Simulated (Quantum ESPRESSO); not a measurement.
# Be(0001), 4 layers: test of the smearing, part 2 of 3

Wanted: the cheapest sound input for Be(0001), 4 layers, from a series that sets result against time.

Quantum ESPRESSO 7.5; plane-wave DFT, PBE, GBRV ultrasoft pseudopotentials.

So far. Step 2 (SCF with pw.x: mv smearing, 0.01 Ry): Inside the slab this potential holds the local part of the pseudopotentials, which can be repulsive at the nuclei; only its value in the vacuum has a meaning of its own. Step 3 (Self-consistent run: mv smearing, 0.02 Ry): Counted from each run's own zero (the Fermi level), the vacuum level differs from the first run's by -41 meV.

**4. Self-consistent run: mv smearing, 0.04 Ry**

c2.in reads:

```
&control
  prefix = 'c2'
  outdir = './out'
  pseudo_dir = './pseudo'
  calculation = 'scf'
  tprnfor = .true.
/
&system
  ibrav = 0
  nat = 4
  ntyp = 1
  ecutwfc = 40
  ecutrho = 200
  occupations = 'smearing'
  smearing = 'mv'
  degauss = 0.04
  assume_isolated = 'esm'
  esm_bc = 'bc1'
/
&electrons
  conv_thr = 1e-07
  mixing_beta = 0.4
  electron_maxstep = 120
  mixing_mode = 'local-TF'
/
ATOMIC_SPECIES
  Be  9.0122  be_pbe_v1.4.uspp.F.UPF
CELL_PARAMETERS angstrom
  2.29000000000000 0.00000000000000 0.00000000000000
  1.14500000000000 1.98319817466636 0.00000000000000
  0.00000000000000 0.00000000000000 21.38264500000000
ATOMIC_POSITIONS crystal
  Be  0.666666666700 0.666666666700 -0.125864807651
  Be  0.000000000000 0.000000000000 -0.041954935884
  Be  0.666666666700 0.666666666700 0.041954935884
  Be  0.000000000000 0.000000000000 0.125864807651
K_POINTS automatic
  18 18 1 0 0 0
```

Launch:

```console
> OMP_NUM_THREADS=1 mpirun -n 4 pw.x -nk 4 -in c2.in > c2.out
```

Log:

```text
[banner, memory and clock lines left out]
Program PWSCF v.7.5 starts
[...]
Message from routine setup:
[...]
number of electrons       =        16.00
     number of Kohn-Sham states=           12
     kinetic-energy cutoff     =      40.0000  Ry
     charge density cutoff     =     200.0000  Ry
[...]
number of k points=    37  Marzari-Vanderbilt smearing, width (Ry)=  0.0400
[...]
Dense  grid:    31321 G-vectors     FFT dimensions: (  24,  24, 192)
[...]
negative rho (up, down):  6.832E-05 0.000E+00
     Starting wfcs are   20 randomized atomic wfcs
[...]
negative rho (up, down):  2.905E-06 0.000E+00
[...]
estimated scf accuracy    <       0.21904690 Ry
[...]
negative rho (up, down):  2.646E-07 0.000E+00
[...]
estimated scf accuracy    <       0.15494763 Ry
[...]
estimated scf accuracy    <       0.04533472 Ry
[...]
estimated scf accuracy    <       0.00957238 Ry
[...]
estimated scf accuracy    <       0.00734010 Ry
[...]
negative rho (up, down):  1.292E-06 0.000E+00
[...]
estimated scf accuracy    <       0.00485953 Ry
[...]
negative rho (up, down):  5.677E-03 0.000E+00
[...]
estimated scf accuracy    <       0.00213174 Ry
[...]
negative rho (up, down):  5.536E-03 0.000E+00
[...]
estimated scf accuracy    <       0.00179964 Ry
[...]
negative rho (up, down):  2.847E-03 0.000E+00
[...]
estimated scf accuracy    <       0.00081339 Ry
[...]
negative rho (up, down):  1.347E-03 0.000E+00
[...]
estimated scf accuracy    <       0.00015306 Ry
[...]
negative rho (up, down):  7.013E-04 0.000E+00
[...]
estimated scf accuracy    <       0.00002950 Ry
[...]
negative rho (up, down):  1.379E-04 0.000E+00
[...]
estimated scf accuracy    <       0.00000662 Ry
[...]
negative rho (up, down):  7.987E-05 0.000E+00
[...]
estimated scf accuracy    <       0.00000090 Ry
[...]
negative rho (up, down):  7.149E-05 0.000E+00
[...]
estimated scf accuracy    <       0.00000024 Ry
[...]
negative rho (up, down):  6.672E-05 0.000E+00
[...]
the Fermi energy is    -5.2923 ev
!    total energy              =    -112.90864932 Ry
     estimated scf accuracy    <       0.00000006 Ry
     smearing contrib. (-TS)   =       0.00114455 Ry
     internal energy E=F+TS    =    -112.90979387 Ry
[...]
one-electron contribution =     821.09393172 Ry
     hartree contribution      =    -430.93106143 Ry
     xc contribution           =     -20.19486145 Ry
     ewald contribution        =    -482.87780270 Ry
     convergence has been achieved in  15 iterations
[...]
Total force =     0.008513     Total SCF correction =     0.000734
[...]
```

Run time: 8.8 s. Hardware: 4 MPI ranks of AMD EPYC 9R45, shared host; peak memory 0.34 GiB.

Read from the output:

| Item | Value |
| --- | --- |
| free energy | -1536.2004 eV |
| Fermi energy | -5.292 eV |
| vacuum line at the lower end of the cell, over the Fermi level | 5.292 eV |
| vacuum line at the upper end of the cell, over the Fermi level | 5.292 eV |

The program's own clock; routines nest. Time by routine:

| routine | wall time (s) | calls |
| --- | --- | --- |
| PWSCF | 8.14 | 1 |
| electrons | 6.14 | 1 |
| c_bands | 4.38 | 15 |
| cegterg | 3.54 | 150 |
| h_psi | 3.16 | 1638 |
| fftw | 2.78 | 14972 |
| vloc_psi | 2.69 | 1638 |
| init_run | 1.9 | 1 |
| ffts | 1.03 | 1747 |
| hinit0 | 0.79 | 1 |
| mix_rho | 0.77 | 15 |
| fft | 0.62 | 208 |
| potinit | 0.61 | 1 |
| interpolate | 0.59 | 16 |

Counted from each run's own zero (the Fermi level), the vacuum level differs from the first run's by -49 meV.

**5. SCF with pw.x: mp smearing, 0.02 Ry**

c3.in, as its differences from the input of step 4:

```diff
@@ -1,3 +1,3 @@
 &control
-  prefix = 'c2'
+  prefix = 'c3'
   outdir = './out'
@@ -14,4 +14,4 @@
   occupations = 'smearing'
-  smearing = 'mv'
-  degauss = 0.04
+  smearing = 'mp'
+  degauss = 0.02
   assume_isolated = 'esm'
```

Launch:

```console
> OMP_NUM_THREADS=1 mpirun -n 4 pw.x -nk 4 -in c3.in > c3.out
```

Log:

```text
[banner, memory and clock lines left out]
Program PWSCF v.7.5 starts
[...]
Message from routine setup:
[...]
number of electrons       =        16.00
     number of Kohn-Sham states=           12
     kinetic-energy cutoff     =      40.0000  Ry
     charge density cutoff     =     200.0000  Ry
[...]
number of k points=    37  Methfessel-Paxton smearing, width (Ry)=  0.0200
[...]
Dense  grid:    31321 G-vectors     FFT dimensions: (  24,  24, 192)
[...]
negative rho (up, down):  6.832E-05 0.000E+00
     Starting wfcs are   20 randomized atomic wfcs
[...]
negative rho (up, down):  3.140E-06 0.000E+00
[...]
estimated scf accuracy    <       0.21326772 Ry
[...]
negative rho (up, down):  2.328E-07 0.000E+00
[...]
estimated scf accuracy    <       0.15904939 Ry
[...]
negative rho (up, down):  1.811E-08 0.000E+00
[...]
estimated scf accuracy    <       0.05306921 Ry
[...]
estimated scf accuracy    <       0.00981921 Ry
[...]
estimated scf accuracy    <       0.00831975 Ry
[...]
negative rho (up, down):  7.273E-06 0.000E+00
[...]
estimated scf accuracy    <       0.00601109 Ry
[...]
negative rho (up, down):  5.451E-03 0.000E+00
[...]
estimated scf accuracy    <       0.00224231 Ry
[...]
negative rho (up, down):  7.442E-03 0.000E+00
[...]
estimated scf accuracy    <       0.00312400 Ry
[...]
negative rho (up, down):  3.010E-03 0.000E+00
[...]
estimated scf accuracy    <       0.00159830 Ry
[...]
negative rho (up, down):  1.411E-03 0.000E+00
[...]
estimated scf accuracy    <       0.00027463 Ry
[...]
negative rho (up, down):  6.935E-04 0.000E+00
[...]
estimated scf accuracy    <       0.00004738 Ry
[...]
negative rho (up, down):  2.469E-04 0.000E+00
[...]
estimated scf accuracy    <       0.00000746 Ry
[...]
negative rho (up, down):  9.702E-05 0.000E+00
[...]
estimated scf accuracy    <       0.00000084 Ry
[...]
negative rho (up, down):  6.837E-05 0.000E+00
[...]
estimated scf accuracy    <       0.00000017 Ry
[...]
negative rho (up, down):  6.683E-05 0.000E+00
[...]
the Fermi energy is    -5.3012 ev
!    total energy              =    -112.90911773 Ry
     estimated scf accuracy    <       0.00000003 Ry
     smearing contrib. (-TS)   =      -0.00026551 Ry
     internal energy E=F+TS    =    -112.90885222 Ry
[...]
one-electron contribution =     821.02118158 Ry
     hartree contribution      =    -430.85661079 Ry
     xc contribution           =     -20.19562031 Ry
     ewald contribution        =    -482.87780270 Ry
     convergence has been achieved in  15 iterations
[...]
Total force =     0.009177     Total SCF correction =     0.000529
[...]
```

Wall time 8.8 s (4 MPI ranks); peak memory 0.35 GiB; 34 s of CPU time.

Numbers from this step:

```
free energy                                                    : -1536.2068 eV
Fermi energy                                                   : -5.301 eV
vacuum line at the lower end of the cell, over the Fermi level : 5.301 eV
vacuum line at the upper end of the cell, over the Fermi level : 5.301 eV
```

The program's own clock; routines nest. Time by routine:

| routine | wall time (s) | calls |
| --- | --- | --- |
| PWSCF | 8.13 | 1 |
| electrons | 6.15 | 1 |
| c_bands | 4.41 | 15 |
| cegterg | 3.54 | 150 |
| h_psi | 3.16 | 1627 |
| fftw | 2.79 | 15008 |
| vloc_psi | 2.7 | 1627 |
| init_run | 1.88 | 1 |
| ffts | 1.02 | 1747 |
| hinit0 | 0.78 | 1 |
| mix_rho | 0.76 | 15 |
| potinit | 0.61 | 1 |
| fft | 0.61 | 208 |
| interpolate | 0.58 | 16 |

Counted from each run's own zero (the Fermi level), the vacuum level differs from the first run's by -40 meV.

**6. Ground state: gaussian smearing, 0.01 Ry**

c4.in, as its differences from the input of step 5:

```diff
@@ -1,3 +1,3 @@
 &control
-  prefix = 'c3'
+  prefix = 'c4'
   outdir = './out'
@@ -14,4 +14,4 @@
   occupations = 'smearing'
-  smearing = 'mp'
-  degauss = 0.02
+  smearing = 'gaussian'
+  degauss = 0.01
   assume_isolated = 'esm'
```

Launch:

```console
> OMP_NUM_THREADS=1 mpirun -n 4 pw.x -nk 4 -in c4.in > c4.out
```

Log:

```text
[banner, memory and clock lines left out]
Program PWSCF v.7.5 starts
[...]
Message from routine setup:
[...]
number of electrons       =        16.00
     number of Kohn-Sham states=           12
     kinetic-energy cutoff     =      40.0000  Ry
     charge density cutoff     =     200.0000  Ry
[...]
number of k points=    37  Gaussian smearing, width (Ry)=  0.0100
[...]
Dense  grid:    31321 G-vectors     FFT dimensions: (  24,  24, 192)
[...]
negative rho (up, down):  6.832E-05 0.000E+00
     Starting wfcs are   20 randomized atomic wfcs
[...]
negative rho (up, down):  3.107E-06 0.000E+00
[...]
estimated scf accuracy    <       0.21384445 Ry
[...]
negative rho (up, down):  2.246E-07 0.000E+00
[...]
estimated scf accuracy    <       0.15784336 Ry
[...]
negative rho (up, down):  1.934E-08 0.000E+00
[...]
estimated scf accuracy    <       0.05214291 Ry
[...]
estimated scf accuracy    <       0.00965023 Ry
[...]
estimated scf accuracy    <       0.00843150 Ry
[...]
negative rho (up, down):  2.768E-05 0.000E+00
[...]
estimated scf accuracy    <       0.00601227 Ry
[...]
negative rho (up, down):  6.483E-03 0.000E+00
[...]
estimated scf accuracy    <       0.00221402 Ry
[...]
negative rho (up, down):  7.250E-03 0.000E+00
[...]
estimated scf accuracy    <       0.00258869 Ry
[...]
negative rho (up, down):  2.599E-03 0.000E+00
[...]
estimated scf accuracy    <       0.00070151 Ry
[...]
negative rho (up, down):  1.281E-03 0.000E+00
[...]
estimated scf accuracy    <       0.00017649 Ry
[...]
negative rho (up, down):  5.673E-04 0.000E+00
[...]
estimated scf accuracy    <       0.00003871 Ry
[...]
negative rho (up, down):  2.706E-04 0.000E+00
[...]
estimated scf accuracy    <       0.00000403 Ry
[...]
negative rho (up, down):  8.905E-05 0.000E+00
[...]
estimated scf accuracy    <       0.00000038 Ry
[...]
negative rho (up, down):  6.725E-05 0.000E+00
[...]
estimated scf accuracy    <       0.00000025 Ry
[...]
negative rho (up, down):  6.685E-05 0.000E+00
[...]
the Fermi energy is    -5.3085 ev
!    total energy              =    -112.90951604 Ry
     estimated scf accuracy    <       0.00000002 Ry
     smearing contrib. (-TS)   =      -0.00086083 Ry
     internal energy E=F+TS    =    -112.90865521 Ry
[...]
one-electron contribution =     821.01780201 Ry
     hartree contribution      =    -430.85297789 Ry
     xc contribution           =     -20.19567662 Ry
     ewald contribution        =    -482.87780270 Ry
     convergence has been achieved in  15 iterations
[...]
Total force =     0.009226     Total SCF correction =     0.000371
[...]
```

Wall time 8.7 s (4 MPI ranks); peak memory 0.34 GiB.

This step gave:

```
free energy                                                    : -1536.2122 eV
energy at zero smearing                                        : -1536.2064 eV
Fermi energy                                                   : -5.309 eV
vacuum line at the lower end of the cell, over the Fermi level : 5.309 eV
vacuum line at the upper end of the cell, over the Fermi level : 5.308 eV
```

The program's own clock; routines nest. Time by routine:

| routine | wall time (s) | calls |
| --- | --- | --- |
| PWSCF | 8.03 | 1 |
| electrons | 6.06 | 1 |
| c_bands | 4.32 | 15 |
| cegterg | 3.5 | 150 |
| h_psi | 3.1 | 1644 |
| fftw | 2.7 | 14852 |
| vloc_psi | 2.62 | 1644 |
| init_run | 1.86 | 1 |
| ffts | 1.02 | 1743 |
| hinit0 | 0.78 | 1 |
| mix_rho | 0.77 | 15 |
| fft | 0.61 | 208 |
| potinit | 0.6 | 1 |
| interpolate | 0.58 | 16 |

Counted from each run's own zero (the Fermi level), the vacuum level differs from the first run's by -33 meV.

**7. SCF with pw.x: gaussian smearing, 0.03 Ry**

c5.in, as its differences from the input of step 6:

```diff
@@ -1,3 +1,3 @@
 &control
-  prefix = 'c4'
+  prefix = 'c5'
   outdir = './out'
@@ -15,3 +15,3 @@
   smearing = 'gaussian'
-  degauss = 0.01
+  degauss = 0.03
   assume_isolated = 'esm'
```

Launch:

```console
> OMP_NUM_THREADS=1 mpirun -n 4 pw.x -nk 4 -in c5.in > c5.out
```

Log:

```text
[banner, memory and clock lines left out]
Program PWSCF v.7.5 starts
[...]
Message from routine setup:
[...]
number of electrons       =        16.00
     number of Kohn-Sham states=           12
     kinetic-energy cutoff     =      40.0000  Ry
     charge density cutoff     =     200.0000  Ry
[...]
number of k points=    37  Gaussian smearing, width (Ry)=  0.0300
[...]
Dense  grid:    31321 G-vectors     FFT dimensions: (  24,  24, 192)
[...]
negative rho (up, down):  6.832E-05 0.000E+00
     Starting wfcs are   20 randomized atomic wfcs
[...]
negative rho (up, down):  3.069E-06 0.000E+00
[...]
estimated scf accuracy    <       0.21464784 Ry
[...]
negative rho (up, down):  2.381E-07 0.000E+00
[...]
estimated scf accuracy    <       0.15419894 Ry
[...]
negative rho (up, down):  1.594E-08 0.000E+00
[...]
estimated scf accuracy    <       0.04926368 Ry
[...]
estimated scf accuracy    <       0.00957554 Ry
[...]
estimated scf accuracy    <       0.00728609 Ry
[...]
negative rho (up, down):  2.724E-06 0.000E+00
[...]
estimated scf accuracy    <       0.00477579 Ry
[...]
negative rho (up, down):  7.362E-03 0.000E+00
[...]
estimated scf accuracy    <       0.00214867 Ry
[...]
negative rho (up, down):  4.474E-03 0.000E+00
[...]
estimated scf accuracy    <       0.00197521 Ry
[...]
negative rho (up, down):  3.642E-03 0.000E+00
[...]
estimated scf accuracy    <       0.00086437 Ry
[...]
negative rho (up, down):  1.313E-03 0.000E+00
[...]
estimated scf accuracy    <       0.00012685 Ry
[...]
negative rho (up, down):  7.701E-04 0.000E+00
[...]
estimated scf accuracy    <       0.00003482 Ry
[...]
negative rho (up, down):  1.730E-04 0.000E+00
[...]
estimated scf accuracy    <       0.00000573 Ry
[...]
negative rho (up, down):  8.423E-05 0.000E+00
[...]
estimated scf accuracy    <       0.00000112 Ry
[...]
negative rho (up, down):  6.657E-05 0.000E+00
[...]
the Fermi energy is    -5.2788 ev
!    total energy              =    -112.91265191 Ry
     estimated scf accuracy    <       0.00000006 Ry
     smearing contrib. (-TS)   =      -0.00655134 Ry
     internal energy E=F+TS    =    -112.90610057 Ry
[...]
one-electron contribution =     821.08338030 Ry
     hartree contribution      =    -430.91678775 Ry
     xc contribution           =     -20.19489043 Ry
     ewald contribution        =    -482.87780270 Ry
     convergence has been achieved in  14 iterations
[...]
Total force =     0.008716     Total SCF correction =     0.000693
[...]
```

It took 8.4 s on 4 MPI ranks; peak memory 0.34 GiB; 33 s of CPU time.

Numbers from this step:

| Item | Value |
| --- | --- |
| free energy | -1536.2549 eV |
| energy at zero smearing | -1536.2103 eV |
| Fermi energy | -5.279 eV |
| vacuum line at the lower end of the cell, over the Fermi level | 5.279 eV |
| vacuum line at the upper end of the cell, over the Fermi level | 5.279 eV |

The program's own clock; routines nest. Time by routine:

| routine | wall time (s) | calls |
| --- | --- | --- |
| PWSCF | 7.74 | 1 |
| electrons | 5.76 | 1 |
| c_bands | 4.13 | 14 |
| cegterg | 3.33 | 140 |
| h_psi | 2.98 | 1555 |
| fftw | 2.61 | 14126 |
| vloc_psi | 2.54 | 1555 |
| init_run | 1.88 | 1 |
| ffts | 0.99 | 1626 |
| hinit0 | 0.78 | 1 |
| mix_rho | 0.72 | 14 |
| potinit | 0.6 | 1 |
| fft | 0.6 | 195 |
| interpolate | 0.58 | 15 |

Counted from each run's own zero (the Fermi level), the vacuum level differs from the first run's by -62 meV.

**8. Ground state: fd smearing, 0.002 Ry**

c6.in, as its differences from the input of step 7:

```diff
@@ -1,3 +1,3 @@
 &control
-  prefix = 'c5'
+  prefix = 'c6'
   outdir = './out'
@@ -14,4 +14,4 @@
   occupations = 'smearing'
-  smearing = 'gaussian'
-  degauss = 0.03
+  smearing = 'fd'
+  degauss = 0.002
   assume_isolated = 'esm'
```

Launch:

```console
> OMP_NUM_THREADS=1 mpirun -n 4 pw.x -nk 4 -in c6.in > c6.out
```

Log:

```text
[banner, memory and clock lines left out]
Program PWSCF v.7.5 starts
[...]
Message from routine setup:
[...]
number of electrons       =        16.00
     number of Kohn-Sham states=           12
     kinetic-energy cutoff     =      40.0000  Ry
     charge density cutoff     =     200.0000  Ry
[...]
number of k points=    37  Fermi-Dirac smearing, width (Ry)=  0.0020
[...]
Dense  grid:    31321 G-vectors     FFT dimensions: (  24,  24, 192)
[...]
negative rho (up, down):  6.832E-05 0.000E+00
     Starting wfcs are   20 randomized atomic wfcs
[...]
negative rho (up, down):  3.107E-06 0.000E+00
[...]
estimated scf accuracy    <       0.21381015 Ry
[...]
negative rho (up, down):  2.403E-07 0.000E+00
[...]
estimated scf accuracy    <       0.15942949 Ry
[...]
negative rho (up, down):  1.662E-08 0.000E+00
[...]
estimated scf accuracy    <       0.05190394 Ry
[...]
estimated scf accuracy    <       0.00977233 Ry
[...]
estimated scf accuracy    <       0.00820869 Ry
[...]
negative rho (up, down):  5.258E-05 0.000E+00
[...]
estimated scf accuracy    <       0.00626100 Ry
[...]
negative rho (up, down):  4.867E-03 0.000E+00
[...]
estimated scf accuracy    <       0.00278151 Ry
[...]
negative rho (up, down):  6.518E-03 0.000E+00
[...]
estimated scf accuracy    <       0.00141689 Ry
[...]
negative rho (up, down):  2.768E-03 0.000E+00
[...]
estimated scf accuracy    <       0.00044266 Ry
[...]
negative rho (up, down):  1.289E-03 0.000E+00
[...]
estimated scf accuracy    <       0.00015227 Ry
[...]
negative rho (up, down):  6.692E-04 0.000E+00
[...]
estimated scf accuracy    <       0.00004020 Ry
[...]
negative rho (up, down):  2.226E-04 0.000E+00
[...]
estimated scf accuracy    <       0.00000100 Ry
[...]
negative rho (up, down):  6.989E-05 0.000E+00
[...]
estimated scf accuracy    <       0.00000067 Ry
[...]
negative rho (up, down):  7.043E-05 0.000E+00
[...]
estimated scf accuracy    <       0.00000013 Ry
[...]
negative rho (up, down):  6.689E-05 0.000E+00
[...]
the Fermi energy is    -5.3434 ev
!    total energy              =    -112.90916971 Ry
     estimated scf accuracy    <          7.5E-09 Ry
     smearing contrib. (-TS)   =      -0.00031147 Ry
     internal energy E=F+TS    =    -112.90885823 Ry
[...]
one-electron contribution =     821.01687779 Ry
     hartree contribution      =    -430.85216355 Ry
     xc contribution           =     -20.19576978 Ry
     ewald contribution        =    -482.87780270 Ry
     convergence has been achieved in  15 iterations
[...]
Total force =     0.009318     Total SCF correction =     0.000158
[...]
```

The job ended after 8.8 s (4 MPI ranks; peak memory 0.34 GiB).

Read from the output:

* free energy: -1536.2075 eV
* energy at zero smearing: -1536.2054 eV
* Fermi energy: -5.343 eV
* vacuum line at the lower end of the cell, over the Fermi level: 5.343 eV
* vacuum line at the upper end of the cell, over the Fermi level: 5.343 eV

The program's own clock; routines nest. Time by routine:

| routine | wall time (s) | calls |
| --- | --- | --- |
| PWSCF | 8.13 | 1 |
| electrons | 6.15 | 1 |
| c_bands | 4.42 | 15 |
| cegterg | 3.66 | 150 |
| h_psi | 3.24 | 1678 |
| fftw | 2.83 | 15242 |
| vloc_psi | 2.75 | 1678 |
| init_run | 1.88 | 1 |
| ffts | 1.01 | 1741 |
| hinit0 | 0.79 | 1 |
| mix_rho | 0.77 | 15 |
| fft | 0.61 | 208 |
| potinit | 0.6 | 1 |
| interpolate | 0.58 | 16 |

Counted from each run's own zero (the Fermi level), the vacuum level differs from the first run's by +2 meV.

[end of part 2 of 3]

[Logs are printed without paths, hosts, clocks, repeated set-up lines and the standing remarks that a program may print on its own settings, such as how far it seeks lower states.]

[Hosts, paths, dates, database ids (printed as entryN), source tags and the programs' standing remarks are cut or masked in the printed files.]

[Maps of the electrostatic potential energy from the unnamed code leave out the sawtooth potential of an applied field or a dipole correction, so their vacuum need not be flat; planar profiles and work functions include it.]
